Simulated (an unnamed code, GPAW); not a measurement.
## 1T-PbCl2 under honeycomb PAs, AB: simulated STM images

Wanted: filled- and empty-state images of 1T-PbCl2 under honeycomb PAs, AB, with its work function.

Program: GPAW 26.7.0 and the unnamed code. Level of theory: unnamed-code plane waves; layer without images along its normal, relaxation of atoms and in-plane cell, with D3(BJ) dispersion, in the first sound run; inputs show where later runs differ. Results are calculated unless marked as measured.

### Step 1. Set-up

The cell holds 5 atoms: 2 Cl, 1 Pb, 1 As and 1 P. Its edges and angles: a = 3.407 Å, b = 3.407 Å, c = 25.264 Å, α = 90.0°, β = 90.0°, γ = 120.0°. Regions: layer 1: 1T-PbCl2, 3 atoms (2 Cl and 1 Pb); layer 2: honeycomb PAs, 2 atoms (1 As and 1 P). Vacuum lies along c.

### Step 2. Relaxing the atoms

Forces are removed first; all later runs use this geometry.

File input.yaml:

```yaml
crystal:
  lattice:
    - [3.407321, 0.0, 0.0]
    - [-1.7036605, 2.9508265448, 0.0]
    - [0.0, 0.0, 25.2643112876]
  atoms:
    - { symbol: Cl, position: [0.6666666667, 0.3333333333, 0.3562337361] }
    - { symbol: Pb, position: [0.0, 0.0, 0.4135143652] }
    - { symbol: Cl, position: [0.3333333333, 0.6666666667, 0.4707949943] }
    - { symbol: As, position: [0.0, 0.0, 0.5915186493] }
    - { symbol: P, position: [0.6666666667, 0.3333333333, 0.6437662639] }
  periodic: [true, true, false]
kpoints:
  mp_grid: { grid: [9, 9, 1] }
hamiltonian:
  xc: pbe
  dispersion: d3bj
scf:
  occupations: { method: fermi_dirac, width: 0.05 }
relax:
  f_tol: 0.01
  max_steps: 90
  cell: {}
```

Command:

```sh
dft run input.yaml --threads 4 --pin off --max-ram 8192MiB --backend cpu --events-out ev --progress --plain --runs-dir out
```

Numbers of over 12 decimals in the logs are rounded to 6 here.

The program printed:

```text
Warning: crystal.periodic: the lattice vector that does not repeat stood 0.000° off the slab's normal, 25.264 Å along it as the deck builds it. The run solves the slab on a vector along the normal, 38.329 Å long, with every atom where it was (on the deck's vector they left 18.00 Å outside them, and the widest stretch free of ions among them is 3.05 Å). A fractional position that the run reports is one of the run's ce [...]
crystal.periodic: the lattice vector that does not repeat stood 0.000° off the slab's normal, 25.264 Å along it as the deck builds it. The run solves the slab on a vector along the normal, 38.329 Å long, with every atom where it was (on the deck's vector they left 18.00 Å outside them, and the widest stretch free of ions among them is 3.05 Å). A fractional position that the run reports is one of the run's cell, which [...]
Engine: dft, x86_64-unknown-linux-gnu
Pseudopotentials: kind: paw
Pseudopotential: Cl, paw, valence charge 7, recommended cutoff 420 eV (normal), Cl.paw
Pseudopotential: Pb, paw, valence charge 14, recommended cutoff 420 eV (normal), Pb.paw
Pseudopotential: As, paw, valence charge 15, recommended cutoff 420 eV (normal), As.paw
Pseudopotential: P, paw, valence charge 5, recommended cutoff 420 eV (normal), P.paw
Functional definition: PBE
  parameter kappa = 0.804
  parameter beta = 0.066725
  exchange = pbe_x(kappa = kappa, mu = beta*pi^2/3)
  correlation = pbe_c(beta = beta)
Crystal: 5 atoms, lattice volume = 385.372 Å³
Basis set: ecut = 420 eV, 7521 PW (Γ), exchange–correlation on 48×48×540 points (8 copies of the dense FFT grid, shifted against one another)
Bands: 29, of which v1, the nominal top of the filled ones, is band 24 counted from 1 (23 counted from 0)
Symmetry: 6 space group operations
Space group: P3m1 (ITA 156), of the structure as read, at distance tolerance 7.3e-5 Å
k-points: 12 of 81 (time reversal used)
Non-local potential: Cl, projectors of the file, l = 0: 2, l = 1: 2, l = 2: 2
Non-local potential: Pb, projectors of the file, l = 0: 2, l = 1: 2, l = 2: 2, l = 3: 2
Non-local potential: As, projectors of the file, l = 0: 2, l = 1: 2, l = 2: 3, l = 3: 1
Non-local potential: P, projectors of the file, l = 0: 2, l = 1: 2, l = 2: 2
PAW form: soft (Blöchl's): semilocal exchange-correlation on the pseudo side does not see the compensation charge
PAW one-centre angular grid: Cl, 110 points (default); XC on 64 Gauss nodes
PAW one-centre angular grid: Pb, 590 points (default); XC on 64 Gauss nodes
PAW one-centre angular grid: As, 590 points (default); XC on 64 Gauss nodes
PAW one-centre angular grid: P, 110 points (default); XC on 64 Gauss nodes
Initial density: superposition of atomic densities (neutral atoms: chi_scale 0, normalization atom), corrected by the library's trained network
Initial wavefunctions: pseudopotential atomic-orbital guess
Functional: x = pbe(κ = 0.804, μ = 0.219515), c = pbe(β = 0.066725)
SCF iter   1: F=—  HF=-19676.607348 eV  |F-HF|=—  |Δ(HF+E_count)|=         —  Δρ=2.49e-3  dr2=1.32e-1  ethr=1.77e-3  ⟨swp⟩=19.4  Hψ=3241  notcnv=0
preconditioner: auto → Resta (q_TF=auto, 1.928 Å⁻¹)  ε∞=1.8  [insulator: Δε(μ)=1.088 eV  Ē_g=13.352 eV  σ=0.050 eV  W_gap=1.00  n_scr=22 (ndim 8)  ℏωp=11.7 eV  f_vac=0.714  D(μ)=0.00/eV (n_scr^D=0)  ε∞_Penn≈1.8  vacuum switching on, ρ_ref=1.3e-2 e/Å³]
SCF iter   2: F=—  HF=-19676.621264 eV  |F-HF|=—  |Δ(HF+E_count)|=   1.39e-2  Δρ=2.91e-3  dr2=2.59e-1  ethr=2.75e-4  ⟨swp⟩=5.1  Hψ=899  notcnv=0  defer=5
SCF iter   3: F=—  HF=-19676.591643 eV  |F-HF|=—  |Δ(HF+E_count)|=   2.96e-2  Δρ=1.26e-3  dr2=6.38e-3  ethr=2.75e-4  ⟨swp⟩=3.9  Hψ=632  notcnv=0  defer=5
SCF iter   4: F=—  HF=-19676.592696 eV  |F-HF|=—  |Δ(HF+E_count)|=   1.05e-3  Δρ=3.52e-4  dr2=1.31e-3  ethr=1.33e-5  ⟨swp⟩=3.6  Hψ=848  notcnv=0  defer=6
SCF iter   5: F=—  HF=-19676.592669 eV  |F-HF|=—  |Δ(HF+E_count)|=   2.68e-5  Δρ=1.76e-4  dr2=9.52e-4  ethr=2.72e-6  ⟨swp⟩=2.8  Hψ=668  notcnv=0  defer=6
SCF iter   6: F=—  HF=-19676.592567 eV  |F-HF|=—  |Δ(HF+E_count)|=   1.02e-4  Δρ=7.92e-5  dr2=4.30e-5  ethr=1.98e-6  ⟨swp⟩=2.9  Hψ=533  notcnv=0  defer=6
SCF iter   7: F=—  HF=-19676.592489 eV  |F-HF|=—  |Δ(HF+E_count)|=   7.79e-5  Δρ=3.08e-5  dr2=3.49e-6  ethr=8.97e-8  ⟨swp⟩=3.4  Hψ=698  notcnv=0  defer=6
SCF iter   8: F=—  HF=-19676.592491 eV  |F-HF|=—  |Δ(HF+E_count)|=   1.54e-6  Δρ=8.08e-6  dr2=3.90e-7  ethr=7.26e-9  ⟨swp⟩=2.9  Hψ=720  notcnv=0  defer=6
SCF iter   9: F=-19676.592491 eV  HF=-19676.592491 eV  |F-HF|=3.33e-8  |Δ(HF+E_count)|=   1.83e-7  Δρ=2.87e-6  dr2=2.92e-8  ethr=2.08e-10  ⟨swp⟩=7.9  Hψ=1866  notcnv=0
SCF 1 converged in 9 iterations: F = -19676.592491 eV  dr2 = 2.92e-8
  greatest PAW one-centre occupation: 0.999 electrons in one spin orbital (limit 2), on the As atom at site 3 (counted from 0), in its partial waves of l = 2
relax step   1: F+E_penalty+E_count = -19676.59249076 eV  Δ(F+E_penalty+E_count) = +0.000e0 eV  max|allowed force component| = 6.937e0 eV/Å  Δτ_max = 0.0000 Å  P = +36.925 N/m  Ω = 385.372 Å³  fix = [c, alpha, beta]  reactions: c +0.000 N/m  (9 SCF iters, dr2 threshold 1.00e-7 eV, accepted)
Crystal: 5 atoms, lattice volume = 395.782 Å³
Basis set: ecut = 420 eV, 7689 PW (Γ), exchange–correlation on 48×48×540 points (8 copies of the dense FFT grid, shifted against one another)
Initial density: handed on by an earlier stage of this run
Initial wavefunctions: those handed on with the density
iter 1 solved again at ethr=3.63e-4 eV; its pass at ethr=3.10e-3 eV (dr2=1.74e-1 eV) is discarded
SCF iter   1: F=—  HF=-19679.129036 eV  |F-HF|=—  |Δ(HF+E_count)|=         —  Δρ=3.72e-3  dr2=1.74e-1  ethr=3.63e-4  ⟨swp⟩=2.6  Hψ=3087  notcnv=0
preconditioner: auto → Resta (q_TF=auto, 1.920 Å⁻¹)  ε∞=1.8  [insulator: Δε(μ)=1.576 eV  Ē_g=12.936 eV  σ=0.050 eV  W_gap=1.00  n_scr=22 (ndim 8)  ℏωp=11.5 eV  f_vac=0.710  D(μ)=0.00/eV (n_scr^D=0)  ε∞_Penn≈1.8  vacuum switching on, ρ_ref=1.2e-2 e/Å³]
SCF iter   2: F=—  HF=-19679.089379 eV  |F-HF|=—  |Δ(HF+E_count)|=   3.97e-2  Δρ=1.48e-3  dr2=1.55e-2  ethr=3.62e-4  ⟨swp⟩=5.2  Hψ=682  notcnv=0  defer=4
SCF iter   3: F=—  HF=-19679.088662 eV  |F-HF|=—  |Δ(HF+E_count)|=   7.17e-4  Δρ=8.47e-4  dr2=4.58e-3  ethr=3.23e-5  ⟨swp⟩=3.0  Hψ=739  notcnv=0  defer=7
SCF iter   4: F=—  HF=-19679.088823 eV  |F-HF|=—  |Δ(HF+E_count)|=   1.61e-4  Δρ=5.27e-4  dr2=4.42e-3  ethr=9.54e-6  ⟨swp⟩=3.0  Hψ=588  notcnv=0  defer=4
SCF iter   5: F=—  HF=-19679.088461 eV  |F-HF|=—  |Δ(HF+E_count)|=   3.62e-4  Δρ=1.47e-4  dr2=1.53e-4  ethr=9.20e-6  ⟨swp⟩=2.6  Hψ=493  notcnv=0  defer=4
[...]
SCF iter   9: F=-19680.269961 eV  HF=-19680.269961 eV  |F-HF|=8.01e-8  |Δ(HF+E_count)|=   5.58e-7  Δρ=4.36e-6  dr2=5.58e-8  ethr=1.04e-9  ⟨swp⟩=7.0  Hψ=1681  notcnv=0
SCF 3 converged in 9 iterations: F = -19680.269961 eV  dr2 = 5.58e-8
relax step   3: F+E_penalty+E_count = -19680.26996074 eV  Δ(F+E_penalty+E_count) = -1.182e0 eV  max|allowed force component| = 1.433e0 eV/Å  Δτ_max = 0.1946 Å  P = +10.579 N/m  Ω = 408.481 Å³  energy of the carried Pulay correction = -7.970e-4 eV  fix = [c, alpha, beta]  reactions: c +0.000 N/m  (9 SCF iters, dr2 threshold 5.00e-7 eV, accepted)
[...]
relax step   4: F+E_penalty+E_count = -19680.69907332 eV  Δ(F+E_penalty+E_count) = -4.291e-1 eV  max|allowed force component| = 4.619e-1 eV/Å  Δτ_max = 0.1938 Å  P = +3.777 N/m  Ω = 437.293 Å³  energy of the carried Pulay correction = -1.728e-3 eV  fix = [c, alpha, beta]  reactions: c +0.000 N/m  (9 SCF iters, dr2 threshold 5.00e-7 eV, accepted)
[...]
relax step   5: F+E_penalty+E_count = -19680.75159983 eV  Δ(F+E_penalty+E_count) = -5.253e-2 eV  max|allowed force component| = 5.238e-1 eV/Å  Δτ_max = 0.1963 Å  P = +0.056 N/m  Ω = 459.163 Å³  energy of the carried Pulay correction = -2.393e-3 eV  fix = [c, alpha, beta]  reactions: c +0.000 N/m  (8 SCF iters, dr2 threshold 5.00e-7 eV, accepted)
[...]
relax step   6: F+E_penalty+E_count = -19680.77496751 eV  Δ(F+E_penalty+E_count) = -2.337e-2 eV  max|allowed force component| = 9.272e-2 eV/Å  Δτ_max = 0.1400 Å  P = +0.022 N/m  Ω = 461.308 Å³  energy of the carried Pulay correction = -2.456e-3 eV  fix = [c, alpha, beta]  reactions: c +0.000 N/m  (8 SCF iters, dr2 threshold 5.00e-7 eV, accepted)
[...]
relax step   7: F+E_penalty+E_count = -19680.77598696 eV  Δ(F+E_penalty+E_count) = -1.019e-3 eV  max|allowed force component| = 8.372e-3 eV/Å  Δτ_max = 0.0356 Å  P = +0.034 N/m  Ω = 460.365 Å³  energy of the carried Pulay correction = -2.429e-3 eV  fix = [c, alpha, beta]  reactions: c +0.000 N/m  (7 SCF iters, dr2 threshold 5.00e-7 eV, accepted)
[...]
relax step   8: F+E_penalty+E_count = -19680.78219070 eV  Δ(F+E_penalty+E_count) = -6.204e-3 eV  max|allowed force component| = 9.511e-3 eV/Å  Δτ_max = 0.0000 Å  P = +0.140 N/m  Ω = 460.365 Å³  fix = [c, alpha, beta]  reactions: c +0.000 N/m  stress off target by 1.40e-1 N/m on what of the cell is left free  SCF on the basis re-selected at this cell (its energy is not comparable with the rows above)  (9 SCF iters)
[...]
relax step   9: F+E_penalty+E_count = -19680.78236214 eV  Δ(F+E_penalty+E_count) = -1.714e-4 eV  max|allowed force component| = 5.794e-3 eV/Å  Δτ_max = 0.0066 Å  P = +0.025 N/m  Ω = 461.479 Å³  energy of the carried Pulay correction = -2.747e-5 eV  fix = [c, alpha, beta]  reactions: c +0.000 N/m  (7 SCF iters, dr2 threshold 1.64e-8 eV, accepted)
iter 1 solved again at ethr=6.52e-7 eV; its pass at ethr=3.10e-3 eV (dr2=3.13e-4 eV) is discarded
SCF iter   1: F=—  HF=-19680.782352 eV  |F-HF|=—  |Δ(HF+E_count)|=         —  Δρ=2.95e-6  dr2=1.34e-8  ethr=6.52e-7  ⟨swp⟩=6.0  Hψ=4033  notcnv=0
eigensolver tolerance schedule: the retry pair's looser diagonalisation over-reported the residual by 23326.82 of it (diagonalisation noise at an unbounded share of the residual, at the tolerance the schedule requests for it); recorded, not acted on — ethr = c·dr2/N_el stays at c = 1.0e-1
preconditioner: auto → Resta (q_TF=auto, 1.871 Å⁻¹)  ε∞=1.8  [insulator: Δε(μ)=0.550 eV  Ē_g=12.057 eV  σ=0.050 eV  W_gap=0.99  n_scr=22 (ndim 8)  ℏωp=10.7 eV  f_vac=0.699  D(μ)=0.03/eV (n_scr^D=0)  ε∞_Penn≈1.8  vacuum switching on, ρ_ref=1.1e-2 e/Å³]
SCF iter   2: F=—  HF=-19680.782387 eV  |F-HF|=—  |Δ(HF+E_count)|=   3.51e-5  Δρ=1.53e-6  dr2=7.80e-9  ethr=2.80e-11  ⟨swp⟩=5.5  Hψ=1333  notcnv=0
SCF iter   3: F=—  HF=-19680.782391 eV  |F-HF|=—  |Δ(HF+E_count)|=   3.86e-6  Δρ=8.39e-7  dr2=2.06e-9  ethr=1.63e-11  ⟨swp⟩=2.7  Hψ=525  notcnv=0
SCF iter   4: F=—  HF=-19680.782393 eV  |F-HF|=—  |Δ(HF+E_count)|=   2.13e-6  Δρ=4.17e-7  dr2=2.95e-9  ethr=4.29e-12  ⟨swp⟩=3.7  Hψ=805  notcnv=0
SCF iter   5: F=—  HF=-19680.782394 eV  |F-HF|=—  |Δ(HF+E_count)|=   6.45e-7  Δρ=1.68e-7  dr2=1.52e-10  ethr=4.29e-12  ⟨swp⟩=2.2  Hψ=414  notcnv=0
SCF iter   6: F=—  HF=-19680.782394 eV  |F-HF|=—  |Δ(HF+E_count)|=   2.01e-7  Δρ=8.45e-8  dr2=1.19e-10  ethr=1.00e-12  ⟨swp⟩=2.8  Hψ=531  notcnv=0
SCF iter   7: F=—  HF=-19680.782394 eV  |F-HF|=—  |Δ(HF+E_count)|=   1.93e-8  Δρ=4.57e-8  dr2=2.58e-11  ethr=1.00e-12  ⟨swp⟩=1.6  Hψ=372  notcnv=0
SCF iter   8: F=-19680.782394 eV  HF=-19680.782394 eV  |F-HF|=8.60e-9  |Δ(HF+E_count)|=   2.07e-9  Δρ=1.97e-8  dr2=1.53e-12  ethr=1.00e-12  ⟨swp⟩=9.2  Hψ=2219  notcnv=0
SCF 10 converged in 8 iterations: F = -19680.782394 eV  dr2 = 1.53e-12
relax step  10: F+E_penalty+E_count = -19680.78239415 eV  Δ(F+E_penalty+E_count) = -3.201e-5 eV  max|allowed force component| = 5.788e-3 eV/Å  Δτ_max = 0.0000 Å  P = +0.025 N/m  Ω = 461.479 Å³  fix = [c, alpha, beta]  reactions: c +0.000 N/m  stress off target by 2.52e-2 N/m on what of the cell is left free  SCF on the basis re-selected at this cell (its energy is not comparable with the rows above)  (8 SCF iters)
basis re-selected at this cell: Δ(F+E_penalty+E_count) = -3.201e-5 eV, ΔP = -0.000 N/m vs the last step (what re-selecting the basis moved, of the pressure what is left beyond the Pulay correction that the steps carried, after the strain that the cell walked since its last selection, with what the two solves' SCF thresholds leave and, on support functions, any second-order correction that the steps lacked; it is no m [...]
SCF converged after 8 iterations
Free energy (F): -19680.782394 eV
Harris-Foulkes:  -19680.782394 eV  (|F-HF|=8.60e-9)
Internal energy: -19680.781898 eV  (E = F + TS)
E sigma→0 (E₀):  -19680.782146 eV
Entropy (-TS):   -0.000496 eV (-0.099 meV/atom)
Fermi energy:    -5.112894 eV
--- Per-component energies (eV) ---
  E_band       = -977.297527
  E_kinetic    = 777.907627
  E_local      = -113887.886187  (includes V_loc(G=0)·N_el)
  E_nonlocal   = -229.616884
  E_hartree    = 56486.799053
  E_xc         = -574.525978
  E_vxc        = -514.386002  (∫ρ·V_xc dr)
  E_paw        = -14124.409112  (= ΣΔE_a)
  E_vpaw       = -96.914504  (= ΣTr[D̂ρ^β])
  E_aug_tail   = 0.000244  (compensation charges beyond the density's cutoff)
  E_ewald      = 51872.078943
  E_disp       = -1.129603  (pairwise vdW)
  E_smearing   = -0.000496  (= −TS)
  E_closure    = 0.000000  (closes the sum)
  Σ components = -19680.782394   (vs F -19680.782394, Δ=0.00e0)
--- Forces (eV/Å), atoms counted from 1 ---
  atom   1  Cl     0.00000000     0.00000000     0.00028104
  atom   2  Pb     0.00000000     0.00000000     0.00401410
  atom   3  Cl     0.00000000    -0.00000000    -0.00578779
  atom   4  As     0.00000000     0.00000000     0.00310711
  atom   5  P     -0.00000000    -0.00000000    -0.00161442
  max |Σ_I F_I| component: 3.76e-8 eV/Å
--- 2D stress c σ (N/m, compression-positive) ---
        0.025207      -0.000000       0.000000
       -0.000000       0.025207       0.000000
        0.000000       0.000000       0.000000
  P = ½ c Tr σ = 0.0252 N/m
--- Relaxed structure (8 steps of the walk, 8 accepted, 2 SCFs on fresh bases) ---
  F+E_penalty+E_count = -19680.78239415 eV   max|allowed force component| = 5.788e-3 eV/Å   (the final SCF, on the basis selected at the relaxed cell)
  cell:  # Å, volume = 461.4794 Å³
    - [3.728630, 1.1890805245589211e-17, 0]
    - [-1.864315, 3.229088, 0]
    - [0, 0, 38.328623]
  atoms:
    - { symbol: Cl, position: [0.666667, 0.333333, 0.220412] }
    - { symbol: Pb, position: [-4.844546110291366e-17, -2.220446049217999e-17, 0.269336] }
    - { symbol: Cl, position: [0.333333, 0.666667, 0.318377] }
    - { symbol: As, position: [-3.72962333507563e-17, -2.2204460492180053e-17, 0.395595] }
    - { symbol: P, position: [0.666667, 0.333333, 0.428222] }
```

It took 33 s on 4 threads of Intel Xeon Platinum 8488C (Sapphire Rapids), shared host; peak memory 0.85 GiB; 2 min of CPU time.

The steps of the relaxation:

```
step  energy less that of the first step (eV)  largest force component (eV/Å)  volume (Å³)
   1                                   0.0000                          6.9372       385.37
   2                                  -2.4959                          3.7490       395.78
   3                                  -3.6775                          1.4327       408.48
   4                                  -4.1066                          0.4619       437.29
   5                                  -4.1591                          0.5238       459.16
   6                                  -4.1825                          0.0927       461.31
   7                                  -4.1835                          0.0084       460.36
  8*                                  -4.1897                          0.0095       460.36
   9                                  -4.1899                          0.0058       461.48
 10*                                  -4.1899                          0.0058       461.48
```

Relaxation steps marked * repeat the geometry before them on a plane-wave basis chosen anew for their cell, so energy and pressure can jump there.

Forces are held to the 6 operations that the run works with; a distortion that breaks them can't arise in this run.

```
cell as run  before  after  change
      a (Å)   3.407  3.729  +9.4 %
      b (Å)   3.407  3.729  +9.4 %
```

The atoms that moved most (Å, along periodic axes as changes of fractional coordinates times the final cell, across vacuum about the mean position):

```
atom     dx     dy      dz  length
 Cl1  0.000  0.000  -0.552   0.552
 Cl3  0.000  0.000   0.309   0.309
 As4  0.000  0.000   0.218   0.218
  P5  0.000  0.000   0.149   0.149
 Pb2  0.000  0.000  -0.124   0.124
```

Final coordinates:

```xyz
5
Lattice="3.7286 0.0000 0.0000 -1.8643 3.2291 0.0000 0.0000 0.0000 38.3286" Properties=species:S:1:pos:R:3
Cl    1.8643    1.0764    8.4481
Pb    0.0000    0.0000   10.3233
Cl    0.0000    2.1527   12.2030
As    0.0000    0.0000   15.1626
P     1.8643    1.0764   16.4132
```

This step gave:

```yaml
free_energy: -19680.7824 eV
gap_by_band_count: 0.5503 eV
symmetry_operations: 6
```

The relaxation lowered the energy of the cell by 4.19 eV.

(Continued in part 2 of 3.)

[Logs are printed without paths, hosts, clocks, repeated set-up lines and the standing remarks that a program may print on its own settings, such as how far it seeks lower states.]

[Hosts, paths, dates, database ids (printed as entryN), source tags and the programs' standing remarks are cut or masked in the printed files.]
